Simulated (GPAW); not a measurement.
## Ti chain with one Na atom in line: current against bias, fitted and tested on a withheld row

System: Ti chain with one Na atom in line, 14 Ti and 1 Na in the cell. Cell as run: a = 9.000, b = 9.000, c = 35.390 Å, angles 90.0, 90.0, 90.0°, 15 atoms. From the study “Ballistic transport through a Ti chain with one Na atom in line, cheap and dear”.

Method: GPAW LCAO, PAW setups; Landauer transmission from Green's functions with principal layers (ASE), zero bias; GPAW LCAO, PAW setups; Landauer transmission from Green's functions with principal layers (ASE), zero bias (GPAW 26.7.0). Settings shared by all rows: DZP basis, PBE, grid spacing 0.2 Å, smearing width 0.1 eV, energies (-3, 3, 0.075) eV, broadening 0.0001 eV, 1×1×2 SCF mesh, 10 k-points along the leads, period 11.5 Å, temperature 300 K. The geometry was built from estimated bond lengths and not relaxed, so the numbers describe this model structure. The run had no spin polarisation, so a magnetic state, which chains and small molecules with open shells often have, wasn't tested. The currents use the zero-bias T(E) throughout, which holds only while the bias is small against the distance to the nearest feature.

Current through one cell, from the zero-bias transmission. not self-consistent under bias; the bias window is split evenly.

The table, with one value held back:

| bias (V) | current (μA) |
| --- | --- |
| 0.1 | 6.5 |
| 0.2 | 13.1 |
| 0.5 | 32.6 |
| 1 | ? |
| 1.5 | 96.7 |
| 2 | 127.9 |

Q: What current should the row at bias = 1 V hold? Fit a suitable law to the other rows.

**Law.** With a transmission fixed at zero bias and a window split evenly, the current is odd in the bias: the first term is the conductance and the next ones follow the change of the transmission across the window. In symbols, I = c1 V + c3 V³ + c5 V⁵, with current in μA.

**Fit.** Least squares on 5 rows gives c1 = 65.327, c3 = -0.43164 and c5 = 0.021869.

| bias (V) | computed | fit | computed − fit |
| --- | --- | --- | --- |
| 0.1 | 6.5 | 6.53 | -0.03 |
| 0.2 | 13.1 | 13.06 | 0.04 |
| 0.5 | 32.6 | 32.61 | -0.01 |
| 1.5 | 96.7 | 96.70 | 0.00 |
| 2 | 127.9 | 127.90 | 0.00 |

In this fit the linear term is a conductance of 0.843 G₀ (G₀ = 77.48 μS).

**Prediction.** At bias = 1 V the law predicts 64.92 μA. The computed value is 64.8 μA, 0.12 below the prediction (0.2 % of it). The row lies between fitted rows, so this is an interpolation. The miss is 5.1 times the rms residual of the fit, 0.02.

Measured cost: 3.9 min on 1 thread of Arm Neoverse V1, shared host (GPAW, transmission, PBE, LCAO, NaTi14, 15 atoms, k-mesh 1×1×2, basis dzp, transverse mesh 1×1).

[Hosts, paths, dates, database ids (printed as entryN), source tags and the programs' standing remarks are cut or masked in the printed files.]
